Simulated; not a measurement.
**How many bands does the GW gap of MoSSe/MoSSe (bilayer of trigonal-prismatic sheets) need?**

How do accuracy and time trade against each other in G0W0 on MoSSe/MoSSe (bilayer of trigonal-prismatic sheets)?

Calculated with an electronic-structure code; G0W0 on PBE, plane waves, PAW; PAW set soft_1.

## (1) The starting structure

The cell holds 6 atoms: 2 Mo, 2 S and 2 Se. Its edges and angles: a = 3.217 Å, b = 3.217 Å, c = 42.000 Å, α = 90.0°, β = 90.0°, γ = 120.0°. Regions: layer 1 (MoSSe), 3 atoms (1 Mo, 1 S and 1 Se); layer 2 (MoSSe), 3 atoms (1 Mo, 1 S and 1 Se). Vacuum lies along c.

The structure was relaxed with PBE-D3(BJ). The runs that relaxed it are not among those shown. The Coulomb interaction is cut off across the vacuum.

## (2) 224 empty bands, screening to 41 eV

Now the one-shot GW correction: screening in the RPA, then the self-energy of the levels asked for. This step takes PAW set soft_1 files.

Input file input.yaml:

```yaml
crystal:
  lattice:
    - [3.2167932101, 0.0, 0.0]
    - [-1.6083966051, 2.7858246387, 0.0]
    - [0.0, 0.0, 42.0]
  atoms:
    - { symbol: Mo, position: [0.3333333333, 0.6666666667, 0.4289612056] }
    - { symbol: S, position: [0.6666666667, 0.3333333333, 0.4653944444] }
    - { symbol: Se, position: [0.6666666667, 0.3333333333, 0.3882719404] }
    - { symbol: Mo, position: [0.6666666667, 0.3333333333, 0.5752284647] }
    - { symbol: S, position: [0.0, 0.0, 0.6117280596] }
    - { symbol: Se, position: [0.0, 0.0, 0.5345905573] }
  periodic: [true, true, false]
kpoints:
  mp_grid: { grid: [6, 6, 1] }
hamiltonian:
  xc: pbe
  pseudopotentials: { kind: paw, paw: { folder: soft_1 } }
scf:
  occupations: { method: fixed }
gw:
  n_empty_bands: 224
  ecut_chi: 41
  qp_bands: [v2, c2]
  qp_kpoints: band_edges
  screening: { model: contour_deformation }
```

Command:

```sh
> dft run input.yaml --threads 4 --pin off --max-ram 17510MiB --backend cpu --events-out ev --progress --plain --runs-dir out
```

Numbers of over 12 decimals in the logs are rounded to 6 here.

What it wrote:

```text
Engine: dft, x86_64-unknown-linux-gnu
Pseudopotentials: kind: paw
Pseudopotential: Mo, paw, valence charge 14, recommended cutoff 420 eV (normal), soft_1/Mo.paw
Pseudopotential: S, paw, valence charge 6, recommended cutoff 420 eV (normal), soft_1/S.paw
Pseudopotential: Se, paw, valence charge 16, recommended cutoff 420 eV (normal), soft_1/Se.paw
Functional definition: PBE
  parameter kappa = 0.804
  parameter beta = 0.066725
  exchange = pbe_x(kappa = kappa, mu = beta*pi^2/3)
  correlation = pbe_c(beta = beta)
Crystal: 6 atoms, lattice volume = 376.380 Å³
Basis set: ecut = 420 eV, 7473 PW (Γ)
Bands: 44, of which v1, the nominal top of the filled ones, is band 36 counted from 1 (35 counted from 0)
Symmetry: 6 space group operations
Space group: P3m1 (ITA 156), of the structure as read, at distance tolerance 7.2e-5 Å
k-points: 7 of 36 (time reversal used)
Non-local potential: Mo, projectors of the file, l = 0: 3, l = 1: 2, l = 2: 2, l = 3: 1
Non-local potential: S, projectors of the file, l = 0: 2, l = 1: 2, l = 2: 1
Non-local potential: Se, projectors of the file, l = 0: 2, l = 1: 2, l = 2: 3, l = 3: 1
PAW form: soft (Blöchl's): semilocal exchange-correlation on the pseudo side does not see the compensation charge
PAW one-centre angular grid: Mo, 590 points (default); XC on 64 Gauss nodes
PAW one-centre angular grid: S, 110 points (default); XC on 64 Gauss nodes
PAW one-centre angular grid: Se, 590 points (default); XC on 64 Gauss nodes
Initial density: superposition of atomic densities (neutral atoms: chi_scale 0, normalization atom)
Initial wavefunctions: pseudopotential atomic-orbital guess
Functional: x = pbe(κ = 0.804, μ = 0.219515), c = pbe(β = 0.066725)
SCF iter   1: F=—  HF=-22661.403628 eV  |F-HF|=—  |Δ(HF+E_count)|=         —  Δρ=4.30e-2  dr2=1.08e1  ethr=3.10e-3  ⟨swp⟩=7.1  Hψ=1510  notcnv=0  defer=37
preconditioner: auto → Resta (q_TF=auto, 2.071 Å⁻¹)  ε∞=2.7  [insulator: Δε(μ)=1.113 eV  Ē_g=8.712 eV  n_scr=26 (ndim 8)  ℏωp=11.5 eV  f_vac=0.688  ε∞_Penn≈2.7  vacuum switching on, ρ_ref=5.5e-3 e/Å³]
SCF iter   2: F=—  HF=-22660.149635 eV  |F-HF|=—  |Δ(HF+E_count)|=    1.25e0  Δρ=2.71e-2  dr2=9.02e0  ethr=3.10e-3  ⟨swp⟩=4.7  Hψ=869  notcnv=0  defer=41
SCF iter   3: F=—  HF=-22659.070001 eV  |F-HF|=—  |Δ(HF+E_count)|=    1.08e0  Δρ=1.17e-2  dr2=4.67e-1  ethr=3.10e-3  ⟨swp⟩=4.6  Hψ=646  notcnv=0  defer=40
SCF iter   4: F=—  HF=-22658.985177 eV  |F-HF|=—  |Δ(HF+E_count)|=   8.48e-2  Δρ=2.61e-3  dr2=5.51e-2  ethr=6.49e-4  ⟨swp⟩=3.1  Hψ=548  notcnv=0  defer=41
SCF iter   5: F=—  HF=-22658.994643 eV  |F-HF|=—  |Δ(HF+E_count)|=   9.47e-3  Δρ=2.21e-3  dr2=1.15e-1  ethr=7.65e-5  ⟨swp⟩=4.1  Hψ=629  notcnv=0  defer=42
SCF iter   6: F=—  HF=-22658.984549 eV  |F-HF|=—  |Δ(HF+E_count)|=   1.01e-2  Δρ=6.73e-4  dr2=1.78e-3  ethr=7.65e-5  ⟨swp⟩=3.0  Hψ=455  notcnv=0  defer=42
SCF iter   7: F=—  HF=-22658.985203 eV  |F-HF|=—  |Δ(HF+E_count)|=   6.55e-4  Δρ=5.62e-4  dr2=4.83e-3  ethr=2.47e-6  ⟨swp⟩=3.1  Hψ=711  notcnv=0  defer=42
SCF iter   8: F=—  HF=-22658.984740 eV  |F-HF|=—  |Δ(HF+E_count)|=   4.63e-4  Δρ=1.69e-4  dr2=3.36e-4  ethr=2.47e-6  ⟨swp⟩=3.0  Hψ=495  notcnv=0  defer=42
SCF iter   9: F=—  HF=-22658.984729 eV  |F-HF|=—  |Δ(HF+E_count)|=   1.15e-5  Δρ=1.16e-4  dr2=4.06e-4  ethr=4.66e-7  ⟨swp⟩=3.3  Hψ=607  notcnv=0  defer=41
SCF iter  10: F=—  HF=-22658.984708 eV  |F-HF|=—  |Δ(HF+E_count)|=   2.12e-5  Δρ=4.76e-5  dr2=2.58e-5  ethr=4.66e-7  ⟨swp⟩=3.0  Hψ=446  notcnv=0  defer=41
SCF iter  11: F=—  HF=-22658.984703 eV  |F-HF|=—  |Δ(HF+E_count)|=   4.61e-6  Δρ=1.81e-5  dr2=2.11e-6  ethr=3.59e-8  ⟨swp⟩=3.1  Hψ=608  notcnv=0  defer=37
SCF iter  12: F=—  HF=-22658.984704 eV  |F-HF|=—  |Δ(HF+E_count)|=   5.68e-7  Δρ=6.01e-6  dr2=2.57e-7  ethr=2.93e-9  ⟨swp⟩=3.0  Hψ=623  notcnv=0  defer=36
SCF iter  13: F=—  HF=-22658.984704 eV  |F-HF|=—  |Δ(HF+E_count)|=   9.94e-8  Δρ=3.96e-6  dr2=1.62e-7  ethr=1.39e-10  ⟨swp⟩=19.6  Hψ=1919  notcnv=0
SCF iter  14: F=-22658.984704 eV  HF=-22658.984704 eV  |F-HF|=9.46e-10  |Δ(HF+E_count)|=   1.02e-8  Δρ=8.35e-7  dr2=3.44e-9  ethr=1.39e-10  ⟨swp⟩=1.9  Hψ=726  notcnv=0
SCF 1 converged in 14 iterations: F = -22658.984704 eV  dr2 = 3.44e-9
  greatest PAW one-centre occupation: 1.000 electrons in one spin orbital (limit 2), on the Se atom at site 5 (counted from 0), in its partial waves of l = 2
NSCF: frozen V_eff on 7 k-points
G₀W₀ screening: q 1/7
[... further progress lines ...]
SCF converged after 14 iterations
Free energy (F): -22658.984704 eV
Harris-Foulkes:  -22658.984704 eV  (|F-HF|=9.46e-10)
Internal energy: -22658.984704 eV  (E = F + TS)
E sigma→0 (E₀):  -22658.984704 eV
Fermi energy:    -5.102128 eV
--- Per-component energies (eV) ---
  E_band       = -2194.562623
  E_kinetic    = 1279.767410
  E_local      = -357126.547202  (includes V_loc(G=0)·N_el)
  E_nonlocal   = -343.160065
  E_hartree    = 177748.628954
  E_xc         = -702.128173
  E_vxc        = -787.923477  (∫ρ·V_xc dr)
  E_paw        = -11900.371423  (= ΣΔE_a)
  E_vpaw       = -713.954229  (= ΣTr[D̂ρ^β])
  E_aug_tail   = -0.000646  (compensation charges beyond the density's cutoff)
  E_ewald      = 168384.826440
  E_smearing   = -0.000000  (= −TS)
  E_closure    = -0.000000  (closes the sum)
  Σ components = -22658.984704   (vs F -22658.984704, Δ=0.00e0)
--- Band table (eV; the first three rows and the last of 7) ---
  k-point 0: bands = [... 32 lower, -6.5013, -6.5013, -5.7377, -5.1021, -3.0573, -3.0573, -2.6830, -2.6830, ... 4 higher]
  k-point 1: bands = [... 32 lower, -6.8750, -6.5914, -5.9231, -5.6165, -3.7377, -3.3166, -3.2202, -2.8672, ... 4 higher]
  k-point 2: bands = [... 32 lower, -6.9488, -6.7053, -6.3950, -6.2800, -3.8294, -3.7197, -3.2189, -3.1542, ... 4 higher]
  k-point 6: bands = [... 32 lower, -7.8896, -7.5414, -5.8946, -5.3512, -4.2352, -3.6770, -3.1481, -2.5795, ... 4 higher]
--- G₀W₀: contour deformation, 7 samples at zero and on the imaginary axis and 1 off it, 36 q-points, 224 empty bands' worth ---
  eigenvalues of the whole cell's RPA ε∞ on this k-mesh (on a slab, of 1 + 4πα/V) = 1.2522, 5.6320, 5.6320; static W/v taken at q = 0 is 0.338354
  gw.qp_kpoints: band_edges: 7 of 7 stored k-points solved, in 1 pass; an edge of the gap read off the rows below is read off those points alone
    ik  band        ε_KS         Σx   Σc(E_QP)       V_xc       Z   E_QP_lin       E_QP  E_QP is
     0    35     -5.7377   -18.3632     1.5176   -17.0889  0.7294    -5.4957    -5.4944  root
     0    36     -5.1021   -19.2814     1.0750   -18.6149  0.7346    -4.6962    -4.6936  root
     0    37     -3.0573   -13.8606    -3.6728   -18.4731  0.7301    -2.0866    -2.1176  root
     0    38     -3.0573   -13.8606    -3.6728   -18.4731  0.7301    -2.0866    -2.1176  root
     1    35     -5.9231   -18.6806     1.7479   -17.1658  0.7360    -5.6910    -5.6898  root
     1    36     -5.6165   -19.1563     1.4133   -18.0901  0.7256    -5.2718    -5.2694  root
     1    37     -3.7377   -13.4398    -3.4374   -17.7125  0.7373    -2.8786    -2.9024  root
     1    38     -3.3166   -14.0018    -3.7112   -18.6318  0.7366    -2.3705    -2.3979  root
     2    35     -6.3950   -19.2666     2.1273   -17.3532  0.7315    -6.1822    -6.1811  root
     2    36     -6.2800   -18.6555     1.7118   -17.1979  0.7186    -6.0275    -6.0258  root
     2    37     -3.8294   -14.2096    -3.6917   -18.7940  0.7283    -2.9093    -2.9367  root
     2    38     -3.7197   -15.3651    -3.6705   -20.0279  0.7231    -2.6922    -2.7274  root
     3    35     -6.0416   -18.5095     2.1265   -16.5180  0.7414    -5.9071    -5.9067  root
     3    36     -5.9854   -17.9045     1.6317   -16.4304  0.7326    -5.8284    -5.8278  root
     3    37     -3.7182   -16.6209    -4.0358   -21.7684  0.7146    -2.5586    -2.6065  root
     3    38     -3.3145   -15.4652    -4.2485   -20.7108  0.7112    -2.2660    -2.3172  root
     4    35     -6.4768   -19.0879     1.9773   -17.3448  0.7290    -6.2439    -6.2426  root
     4    36     -5.9500   -19.3836     1.7751   -17.9132  0.7234    -5.6475    -5.6454  root
     4    37     -4.2006   -13.6736    -3.3000   -17.7929  0.7388    -3.3602    -3.3813  root
     4    38     -3.6901   -14.2411    -3.5556   -18.6953  0.7335    -2.7660    -2.7914  root
     5    35     -6.2780   -19.0847     1.3557   -18.0783  0.7294    -5.9312    -5.9288  root
     5    36     -5.7421   -19.0048     1.3464   -18.0031  0.7285    -5.3998    -5.3974  root
     5    37     -3.8656   -15.1185    -3.5791   -19.6389  0.7253    -2.8941    -2.9243  root
     5    38     -3.3277   -15.6759    -3.9746   -20.6671  0.7158    -2.2705    -2.3111  root
     6    35     -5.8946   -19.1296     0.8636   -18.6990  0.7297    -5.4649    -5.4616  root
     6    36     -5.3512   -19.0929     0.8674   -18.6564  0.7294    -4.9233    -4.9202  root
     6    37     -4.2352   -16.0346    -3.4069   -20.4572  0.7257    -3.1895    -3.2194  root
     6    38     -3.6770   -16.0256    -3.4215   -20.4692  0.7250    -2.6224    -2.6548  root
```

Elapsed: 2.6 min, on 4 threads of Intel Xeon Platinum 8375C at 2.90GHz (Ice Lake), shared host; peak memory 2.6 GiB.

The column dr2 measures how far the density is from self-consistency, as an energy; F and HF (Harris–Foulkes) agree once it is small.

This step gave:

* bands summed: 260
* plane waves in the screening matrix: 229
* q-points in the mesh: 36
* G0W0 gap on the mesh: 1.312 eV
* k of the valence top: 0, 0, 0
* k of the conduction bottom: 0.1667, 0.1667, 0
* starting gap on the mesh: 0.8670 eV
* Z at the valence top: 0.7346
* Z at the conduction bottom: 0.7388
* least direct G0W0 gap on the computed points: 1.701 eV

The gap on the mesh goes from 0.87 eV to 1.31 eV, a correction of +0.45 eV, though a band edge has moved to another state.

## (3) 555 empty bands, screening to 75 eV

Another rung: the empty bands reach about as high as the screening cutoff, so the two stay in balance.

Edit input.yaml of step 2 so:

```diff
@@ -20,5 +20,6 @@
   occupations: { method: fixed }
+  convergence: { dr2_threshold: 1.0e-10 }
 gw:
-  n_empty_bands: 224
-  ecut_chi: 41
+  n_empty_bands: 555
+  ecut_chi: 75.0
   qp_bands: [v2, c2]
```

What it wrote:

```text
[...]
Crystal: 6 atoms, lattice volume = 376.380 Å³
Basis set: ecut = 420 eV, 7473 PW (Γ)
Bands: 44, of which v1, the nominal top of the filled ones, is band 36 counted from 1 (35 counted from 0)
[... 1 set-up line as in the run before ...]
[...]
k-points: 7 of 36 (time reversal used)
[...]
SCF iter   1: F=—  HF=-22661.403628 eV  |F-HF|=—  |Δ(HF+E_count)|=         —  Δρ=4.30e-2  dr2=1.08e1  ethr=3.10e-3  ⟨swp⟩=7.1  Hψ=1510  notcnv=0  defer=37
[...]
SCF iter  17: F=-22658.984704 eV  HF=-22658.984704 eV  |F-HF|=1.75e-10  |Δ(HF+E_count)|=  7.28e-11  Δρ=5.63e-8  dr2=7.06e-11  ethr=1.00e-12  ⟨swp⟩=2.7  Hψ=609  notcnv=0
SCF 1 converged in 17 iterations: F = -22658.984704 eV  dr2 = 7.06e-11
[...]
NSCF: frozen V_eff on 7 k-points
G₀W₀ screening: q 1/7
[... further progress lines ...]
SCF converged after 17 iterations
Free energy (F): -22658.984704 eV
[...]
Internal energy: -22658.984704 eV  (E = F + TS)
E sigma→0 (E₀):  -22658.984704 eV
Fermi energy:    -5.102030 eV
[...]
--- Band table (eV; the first three rows and the last of 7) ---
  k-point 0: bands = [... 32 lower, -6.5011, -6.5011, -5.7376, -5.1020, -3.0572, -3.0572, -2.6830, -2.6830, ... 4 higher]
  k-point 1: bands = [... 32 lower, -6.8749, -6.5913, -5.9230, -5.6164, -3.7376, -3.3166, -3.2201, -2.8671, ... 4 higher]
  k-point 2: bands = [... 32 lower, -6.9487, -6.7052, -6.3949, -6.2799, -3.8294, -3.7196, -3.2188, -3.1541, ... 4 higher]
  k-point 6: bands = [... 32 lower, -7.8895, -7.5413, -5.8945, -5.3511, -4.2351, -3.6768, -3.1480, -2.5794, ... 4 higher]
[...]
0    35     -5.7376   -18.3632     1.2186   -17.0889  0.7225    -5.7933    -5.7933  root
     0    36     -5.1020   -19.2814     0.7322   -18.6149  0.7269    -5.0364    -5.0363  root
     0    37     -3.0572   -13.8606    -4.0067   -18.4731  0.7221    -2.4401    -2.4515  root
     0    38     -3.0572   -13.8606    -4.0067   -18.4731  0.7221    -2.4401    -2.4515  root
     1    35     -5.9230   -18.6806     1.4294   -17.1658  0.7287    -6.0085    -6.0082  root
     1    36     -5.6164   -19.1563     1.0992   -18.0901  0.7183    -5.5833    -5.5833  root
     1    37     -3.7376   -13.4398    -3.7404   -17.7125  0.7306    -3.1968    -3.2053  root
     1    38     -3.3166   -14.0018    -4.0266   -18.6318  0.7294    -2.7027    -2.7131  root
[...]
6    35     -5.8945   -19.1296     0.5436   -18.6990  0.7231    -5.7818    -5.7816  root
     6    36     -5.3511   -19.0929     0.5454   -18.6564  0.7227    -5.2424    -5.2421  root
     6    37     -4.2351   -16.0346    -3.7493   -20.4572  0.7177    -3.5491    -3.5618  root
     6    38     -3.6768   -16.0256    -3.7650   -20.4692  0.7170    -2.9858    -2.9983  root
```

Wall time 7.8 min (4 threads); peak memory 6.9 GiB.

Numbers from this step:

```yaml
bands_summed: 591
plane_waves_in_the_screening_matrix: 539
q_points_in_the_mesh: 36
g0w0_gap_on_the_mesh: 1.363 eV
k_of_the_valence_top: 0, 0, 0
k_of_the_conduction_bottom: 0.1667, 0.1667, 0
starting_gap_on_the_mesh: 0.8669 eV
z_at_the_valence_top: 0.7269
z_at_the_conduction_bottom: 0.7323
least_direct_g0w0_gap_on_the_computed_points: 1.680 eV
```

Against the run with 6×6×1 mesh, 224 empty bands, screening to 41 eV, PAW set soft_1 files, the gap moves by +0.05 eV.

## (4) The runs together

Times are wall times on 4 threads of Intel Xeon Platinum 8375C at 2.90GHz (Ice Lake), shared host, good to a factor of about two.

```csv
mesh,files,frequency,bands summed,cutoff (eV),start (eV),G0W0 (eV),time,host memory (GiB)
6×6×1,PAW set soft_1,contour deformation,260,41,0.867,1.312,2.6 min,2.6
6×6×1,PAW set soft_1,contour deformation,591,75,0.867,1.363,7.8 min,6.9
```

How the two edges are built up, in eV (the quasiparticle level is the starting level plus Σx plus Σc less Vxc):

```csv
run,edge,start,Σx,Σc,Vxc,Z,QP
260 bands,valence top,-5.10,-19.28,1.07,-18.61,0.73,-4.69
260 bands,conduction bottom,-4.20,-13.67,-3.30,-17.79,0.74,-3.38
591 bands,valence top,-5.10,-19.28,0.73,-18.61,0.73,-5.04
591 bands,conduction bottom,-4.20,-13.67,-3.59,-17.79,0.73,-3.67
```

 Where G0W0 reorders the edges (260 bands and 591 bands), the two states listed lie further apart at the start than the starting gap.

## (5) Summary of results

```
260 bands, 41 eV                    : 1.312 eV
591 bands, 75 eV                    : 1.363 eV
estimated limit in bands and cutoff : 1.40 eV
mesh and start                      : 6×6×1, PBE
```

What this shows: A line in one over the bands through the two rungs gives 1.40 eV, +0.04 eV from the top rung; with two points alone it is an unchecked estimate. The rungs stand 0.09 eV (260 bands) and 0.04 eV (591 bands) from it. From 260 to 591 bands the gap moves by +0.05 eV while the time grows 2.9-fold. Σc changes by −0.34 eV at the valence top and −0.29 eV at the conduction bottom, so the levels themselves move more than the gap between them. The mesh in the plane is coarse for a sheet; gap and any exciton binding can still move on denser ones. The many-body steps are scalar-relativistic: spin-orbit coupling is not in them.

[Paths, hosts, dates, memory and timing lines, banners, echoed tables and standing remarks are left out of the program output.]

[Logs are printed without paths, hosts, clocks, repeated set-up lines and the standing remarks that a program may print on its own settings, such as how far it seeks lower states.]

[Runs of the session that timed out or met a known fault of the program may be left out.]

[Cells called generated may have been cut or substituted from an entry of the Crystallography Open Database or the Materials Project.]

[Hosts, paths, dates, database ids (printed as entryN), source tags and the programs' standing remarks are cut or masked in the printed files.]
